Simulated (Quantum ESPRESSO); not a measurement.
# K2Pt (Fm-3m): zone-centre phonons

Aim: the zone-centre modes of K2Pt (Fm-3m).

Method: DFT LDA, scalar-relativistic, plane waves, GBRV ultrasoft pseudopotentials, in Quantum ESPRESSO 7.5.

### 1. The starting structure

The structure is cubic, space group Fm-3m (No. 225). The conventional cell has a = 7.563 Å, b = 7.563 Å, c = 7.563 Å, α = 90.00°, β = 90.00°, γ = 90.00°. K has 4 Pt at 3.27 Å nearest. Nearest to Pt lie 8 K at 3.27 Å. Farther neighbours are not listed.

### 2. A first look

A cheap run with smearing and empty bands tells whether the crystal has a gap, which decides between fixed occupations and smearing later on.

The input, probe.in:

```
&CONTROL
  calculation = 'scf'
  prefix      = 'x'
  outdir      = './tmp'
  pseudo_dir  = './pseudo'
  tprnfor     = .true.
  tstress     = .true.
  verbosity   = 'high'
/
&SYSTEM
  ibrav       = 0
  nat         = 3
  ntyp        = 2
  ecutwfc     = 50.0
  ecutrho     = 400.0
  occupations = 'smearing'
  smearing    = 'gaussian'
  degauss     = 0.01
/
&ELECTRONS
  conv_thr         = 1.0d-07
  mixing_beta      = 0.7
  electron_maxstep = 100
/
ATOMIC_SPECIES
 K      39.0983  K.upf
 Pt    195.0840  Pt.upf
CELL_PARAMETERS angstrom
    -3.781463140    0.000000000    3.781463140
     0.000000000    3.781463140    3.781463140
    -3.781463140    3.781463140    0.000000000
ATOMIC_POSITIONS crystal
 K      0.250000000   0.250000000   0.250000000
 K      0.750000000   0.750000000   0.750000000
 Pt     0.000000000   0.000000000   0.000000000
K_POINTS automatic
 4 4 4 0 0 0
```

Started as:

```
$ OMP_NUM_THREADS=1 mpirun -n 4 pw.x -nk 4 -in probe.in > probe.out
```

What it wrote:

```text
[banners, grids, parts of the stress and lines that vanish by symmetry left out]
Program PWSCF v.7.5
     Message from routine setup:
     using ibrav=0 with symmetry is DISCOURAGED, use correct ibrav instead
[...]
kinetic-energy cutoff     =      50.0000  Ry
     charge density cutoff     =     400.0000  Ry
     scf convergence threshold =      1.0E-07
[...]
Exchange-correlation=  SLA  PZ   NOGX NOGC
                           (   1   1   0   0   0   0   0)
[...]
48 Sym. Ops., with inversion, found
[...]
(     0          1          0      )
                  (     0          0          1      )
[...]
(  0.0000000  1.0000000  0.0000000 )
                  ( -0.0000000 -0.0000000  1.0000000 )
[...]
(     1          0         -1      )
                  (     0          0         -1      )
[...]
(     0          1         -1      )
                  (     0          1          0      )
[...]
( -1.0000000  0.0000000  0.0000000 )
                  (  0.0000000  1.0000000 -0.0000000 )
[...]
number of k points=     8  Gaussian smearing, width (Ry)=  0.0100
[...]
End of self-consistent calculation
[...]
the Fermi energy is     4.8707 ev
!    total energy              =    -324.70255691 Ry
[...]
convergence has been achieved in  20 iterations
[...]
atom    1 type  1   force =    -0.00000000   -0.00000000   -0.00000000
     atom    2 type  1   force =    -0.00000000   -0.00000000    0.00000000
     atom    3 type  2   force =    -0.00000000    0.00000000    0.00000000
[...]
Total force =     0.000000     Total SCF correction =     0.000000
[...]
total   stress  (Ry/bohr**3)                   (kbar)     P=      -19.31
[...]
XML data file, charge density, pseudopotentials, collected wavefunctions

   JOB DONE.
```

Wall time 18 s (4 MPI ranks of Arm Neoverse V1, shared host).

Read from the output:

- volume per atom: 36.05 Å³
- pressure: -1.931 GPa
- gap on the k-mesh: 1.304 eV

A gap of 1.3 eV opens on this mesh, so the crystal is taken as an insulator; the start stands at -1.9 GPa.

### 3. Relaxation

The relaxation runs at a cutoff a fifth above that of the response, since stress converges more slowly with the basis than frequencies do. Forces and stress are brought to rest with tight thresholds.

The input, relax.in:

```
&CONTROL
  calculation   = 'vc-relax'
  prefix        = 'x'
  outdir        = './tmp'
  pseudo_dir    = './pseudo'
  tprnfor       = .true.
  tstress       = .true.
  forc_conv_thr = 2.0d-05
  etot_conv_thr = 1.0d-07
  nstep         = 40
/
&SYSTEM
  ibrav       = 0
  nat         = 3
  ntyp        = 2
  ecutwfc     = 60
  ecutrho     = 480.0
  occupations = 'fixed'
  nbnd        = 19
/
&ELECTRONS
  conv_thr         = 1.0d-11
  mixing_beta      = 0.7
  electron_maxstep = 100
/
&IONS
/
&CELL
  press_conv_thr = 0.2
/
ATOMIC_SPECIES
 K      39.0983  K.upf
 Pt    195.0840  Pt.upf
CELL_PARAMETERS angstrom
    -3.781463140    0.000000000    3.781463140
     0.000000000    3.781463140    3.781463140
    -3.781463140    3.781463140    0.000000000
ATOMIC_POSITIONS crystal
 K      0.250000000   0.250000000   0.250000000
 K      0.750000000   0.750000000   0.750000000
 Pt     0.000000000   0.000000000   0.000000000
K_POINTS automatic
 6 6 6 0 0 0
```

Started as:

```
$ OMP_NUM_THREADS=1 mpirun -n 4 pw.x -nk 4 -in relax.in > relax.out
```

What it wrote:

```text
[banners, grids, parts of the stress and lines that vanish by symmetry left out]
[banner, memory and clock lines left out]
Program PWSCF v.7.5

[...]
kinetic-energy cutoff     =      60.0000  Ry
     charge density cutoff     =     480.0000  Ry
     scf convergence threshold =      1.0E-11
[...]
energy convergence thresh.=      1.0E-07
     force convergence thresh. =      2.0E-05
     press convergence thresh. =      2.0E-01
     Exchange-correlation=  SLA  PZ   NOGX NOGC
                           (   1   1   0   0   0   0   0)
[...]
48 Sym. Ops., with inversion, found
[...]
number of k points=    16
[...]
End of self-consistent calculation
[...]
highest occupied, lowest unoccupied level (ev):     4.2023    5.5094
!    total energy              =    -324.70351343 Ry
[...]
convergence has been achieved in  27 iterations
[...]
atom    1 type  1   force =     0.00000000   -0.00000000    0.00000000
     atom    2 type  1   force =    -0.00000000    0.00000000   -0.00000000
     atom    3 type  2   force =     0.00000000    0.00000000    0.00000000
     Total force =     0.000000     Total SCF correction =     0.000000
[...]
total   stress  (Ry/bohr**3)                   (kbar)     P=      -20.43
[...]
number of bfgs steps    =   0
[...]
CELL_PARAMETERS (angstrom)
[...]
ATOMIC_POSITIONS (crystal)
K                0.2500000000        0.2500000000        0.2500000000
K                0.7500000000        0.7500000000        0.7500000000
Pt              -0.0000000000        0.0000000000       -0.0000000000
[...]
New effective cutoffs (rho, wfc):  483.26   60.40
[...]
End of self-consistent calculation
[...]
highest occupied, lowest unoccupied level (ev):     4.2734    5.5985
!    total energy              =    -324.70452995 Ry
[...]
convergence has been achieved in   8 iterations
[...]
atom    1 type  1   force =     0.00000000    0.00000000    0.00000000
     atom    2 type  1   force =    -0.00000000    0.00000000    0.00000000
     atom    3 type  2   force =    -0.00000000   -0.00000000    0.00000000
     Total force =     0.000000     Total SCF correction =     0.000000
[...]
total   stress  (Ry/bohr**3)                   (kbar)     P=      -19.20
[...]
number of bfgs steps    =   1
[...]
WARNING: bfgs curvature condition failed, Theta= 0.857
[...]
CELL_PARAMETERS (angstrom)
[...]
ATOMIC_POSITIONS (crystal)
K                0.2500000000        0.2500000000        0.2500000000
[...]
New effective cutoffs (rho, wfc):  488.35   61.04
[...]
End of self-consistent calculation
[...]
highest occupied, lowest unoccupied level (ev):     4.3821    5.7349
!    total energy              =    -324.70591329 Ry
[...]
convergence has been achieved in  12 iterations
[...]
atom    1 type  1   force =     0.00000000    0.00000000    0.00000000
     atom    2 type  1   force =     0.00000000    0.00000000   -0.00000000
     atom    3 type  2   force =     0.00000000    0.00000000   -0.00000000
     Total force =     0.000000     Total SCF correction =     0.000000
[...]
total   stress  (Ry/bohr**3)                   (kbar)     P=      -17.22
[...]
number of bfgs steps    =   2
[...]
CELL_PARAMETERS (angstrom)
[...]
ATOMIC_POSITIONS (crystal)
[...]
convergence has been achieved in  16 iterations
[...]
Total force =     0.000000     Total SCF correction =     0.000000
[...]
total   stress  (Ry/bohr**3)                   (kbar)     P=        1.42
[...]
number of bfgs steps    =   5
[...]
New effective cutoffs (rho, wfc):  521.76   65.21
[...]
highest occupied, lowest unoccupied level (ev):     5.1142    6.6585
!    total energy              =    -324.71019565 Ry
[...]
convergence has been achieved in  15 iterations
[...]
Total force =     0.000000     Total SCF correction =     0.000000
[...]
total   stress  (Ry/bohr**3)                   (kbar)     P=       -0.11
[...]
number of bfgs steps    =   6
[...]
New effective cutoffs (rho, wfc):  521.93   65.23
[...]
highest occupied, lowest unoccupied level (ev):     5.1180    6.6633
!    total energy              =    -324.71019576 Ry
[...]
convergence has been achieved in   8 iterations
[...]
atom    2 type  1   force =     0.00000000   -0.00000000   -0.00000000
     atom    3 type  2   force =     0.00000000   -0.00000000    0.00000000
     Total force =     0.000000     Total SCF correction =     0.000000
[...]
total   stress  (Ry/bohr**3)                   (kbar)     P=       -0.00
[...]
number of bfgs steps    =   7
[...]
small trust_radius: resetting bfgs history
[...]
CELL_PARAMETERS (angstrom)
[...]
ATOMIC_POSITIONS (crystal)
[...]
New effective cutoffs (rho, wfc):  521.93   65.23
[...]
End of self-consistent calculation
[...]
highest occupied, lowest unoccupied level (ev):     5.1180    6.6633
!    total energy              =    -324.71019576 Ry
[...]
convergence has been achieved in   4 iterations
[...]
atom    1 type  1   force =    -0.00000000   -0.00000000    0.00000000
     atom    2 type  1   force =     0.00000000    0.00000000   -0.00000000
     atom    3 type  2   force =     0.00000000    0.00000000    0.00000000
     Total force =     0.000000     Total SCF correction =     0.000000
[...]
total   stress  (Ry/bohr**3)                   (kbar)     P=       -0.00
[...]
bfgs converged in   9 scf cycles and   8 bfgs steps
[...]
End of BFGS Geometry Optimization
     Final enthalpy           =    -324.7101957646 Ry
     File ./tmp/x.bfgs deleted, as requested
[...]
CELL_PARAMETERS (angstrom)
[...]
ATOMIC_POSITIONS (crystal)
[...]
K                0.7500000000        0.7500000000        0.7500000000
Pt               0.0000000000       -0.0000000000        0.0000000000
[...]
Final scf calculation at the relaxed structure.
[...]
kinetic-energy cutoff     =      60.0000  Ry
     charge density cutoff     =     480.0000  Ry
     scf convergence threshold =      1.0E-13
[...]
press convergence thresh. =      2.0E-01
     Exchange-correlation=  SLA  PZ   NOGX NOGC
                           (   1   1   0   0   0   0   0)
[...]
48 Sym. Ops., with inversion, found
[...]
number of k points=    16
[...]
c_bands:  1 eigenvalues not converged
     c_bands:  3 eigenvalues not converged
     c_bands:  3 eigenvalues not converged
     c_bands:  2 eigenvalues not converged
[...]
End of self-consistent calculation
[...]
highest occupied, lowest unoccupied level (ev):     5.1180    6.6634
!    total energy              =    -324.70925347 Ry
[...]
convergence has been achieved in  45 iterations
[...]
atom    1 type  1   force =     0.00000000   -0.00000000   -0.00000000
     atom    2 type  1   force =    -0.00000000    0.00000000    0.00000000
     atom    3 type  2   force =     0.00000000   -0.00000000    0.00000000
     Total force =     0.000000     Total SCF correction =     0.000000
[...]
total   stress  (Ry/bohr**3)                   (kbar)     P=        0.22
[...]
XML data file, charge density, pseudopotentials, collected wavefunctions
```

Wall time 4.3 min (4 MPI ranks); 17 min of CPU time.

Step by step:

| step | energy less that of the first step (eV) | largest force (eV/Å) | pressure (GPa) | volume (Å³) |
| --- | --- | --- | --- | --- |
| 1 | 0.0000 | 0.0000 | -2.04 | 108.15 |
| 2 | -0.0138 | 0.0000 | -1.92 | 107.02 |
| 3 | -0.0327 | 0.0000 | -1.72 | 105.35 |
| 4 | -0.0565 | 0.0000 | -1.39 | 102.88 |
| 5 | -0.0812 | 0.0000 | -0.80 | 99.25 |
| 6 | -0.0906 | 0.0000 | 0.14 | 94.75 |
| 7 | -0.0909 | 0.0000 | -0.01 | 95.40 |
| 8 | -0.0909 | 0.0000 | 0.00 | 95.35 |
| 9 | -0.0909 | 0.0000 | 0.00 | 95.35 |
| 10 | -0.0781 | 0.0000 | 0.02 | 95.35 |

| conventional cell, symmetrised | before | after | change |
| --- | --- | --- | --- |
| a (Å) | 7.563 | 7.252 | -4.1 % |
| b (Å) | 7.563 | 7.252 | -4.1 % |
| c (Å) | 7.563 | 7.252 | -4.1 % |
| volume (Å³/atom) | 36.05 | 31.78 | -11.8 % |

The relaxed structure:

```
CELL_PARAMETERS angstrom
-3.62606 0.00000 3.62606
0.00000 3.62606 3.62606
-3.62606 3.62606 0.00000
ATOMIC_POSITIONS crystal
K 0.25000 0.25000 0.25000
K 0.75000 0.75000 0.75000
Pt 0.00000 0.00000 0.00000
```

The last row of the table of steps is pw.x's closing run on a basis chosen anew for the final cell, so its energy can jump.

Numbers from this step:

```yaml
volume_per_atom: 31.78 Å³
pressure: 0.02200 GPa
gap_on_the_k_mesh: 1.545 eV
```

The volume changes by -11.8 % from the cell with which this run began.

### 4. Ground state

The response is built on this ground state, so it is converged far tighter than an energy would need. With a gap, occupations are fixed, which also allows the response to an electric field.

The input, scf.in:

```
&CONTROL
  calculation = 'scf'
  prefix      = 'x'
  outdir      = './tmp'
  pseudo_dir  = './pseudo'
  tprnfor     = .true.
  tstress     = .true.
/
&SYSTEM
  ibrav       = 0
  nat         = 3
  ntyp        = 2
  ecutwfc     = 50.0
  ecutrho     = 400.0
  occupations = 'fixed'
  nbnd        = 19
/
&ELECTRONS
  conv_thr         = 1.0d-12
  mixing_beta      = 0.7
  electron_maxstep = 100
/
ATOMIC_SPECIES
 K      39.0983  K.upf
 Pt    195.0840  Pt.upf
CELL_PARAMETERS angstrom
    -3.626059105    0.000000000    3.626059105
     0.000000000    3.626059105    3.626059105
    -3.626059105    3.626059105    0.000000000
ATOMIC_POSITIONS crystal
 K      0.250000000   0.250000000   0.250000000
 K      0.750000000   0.750000000   0.750000000
 Pt     0.000000000   0.000000000   0.000000000
K_POINTS automatic
 6 6 6 0 0 0
```

Started as:

```
$ OMP_NUM_THREADS=1 mpirun -n 4 pw.x -nk 4 -in scf.in > scf.out
```

What it wrote:

```text
[banners, grids, parts of the stress and lines that vanish by symmetry left out]
[banner, memory and clock lines left out]
Program PWSCF v.7.5

[...]
kinetic-energy cutoff     =      50.0000  Ry
     charge density cutoff     =     400.0000  Ry
     scf convergence threshold =      1.0E-12
[...]
Exchange-correlation=  SLA  PZ   NOGX NOGC
                           (   1   1   0   0   0   0   0)
[...]
48 Sym. Ops., with inversion, found
[...]
number of k points=    16
[...]
End of self-consistent calculation
[...]
highest occupied, lowest unoccupied level (ev):     5.1183    6.6635
!    total energy              =    -324.70843178 Ry
[...]
convergence has been achieved in  32 iterations
[...]
atom    1 type  1   force =     0.00000000    0.00000000   -0.00000000
     atom    2 type  1   force =     0.00000000   -0.00000000    0.00000000
     atom    3 type  2   force =     0.00000000    0.00000000   -0.00000000
     Total force =     0.000000     Total SCF correction =     0.000000
[...]
total   stress  (Ry/bohr**3)                   (kbar)     P=        1.34
[...]
XML data file, charge density, pseudopotentials, collected wavefunctions
```

Elapsed: 34 s, on 4 MPI ranks; 2.2 min of CPU time.

This step gave:

```
pressure : 0.134 GPa
```

The cell stands at 0.13 GPa, close enough for phonons.

(Continued in part 2 of 4.)

[Host names and launcher messages were left out of these logs when they were recorded.]

[Logs are printed without paths, hosts, clocks, repeated set-up lines and the standing remarks that a program may print on its own settings, such as how far it seeks lower states.]

[Hosts, paths, dates, database ids (printed as entryN), source tags and the programs' standing remarks are cut or masked in the printed files.]
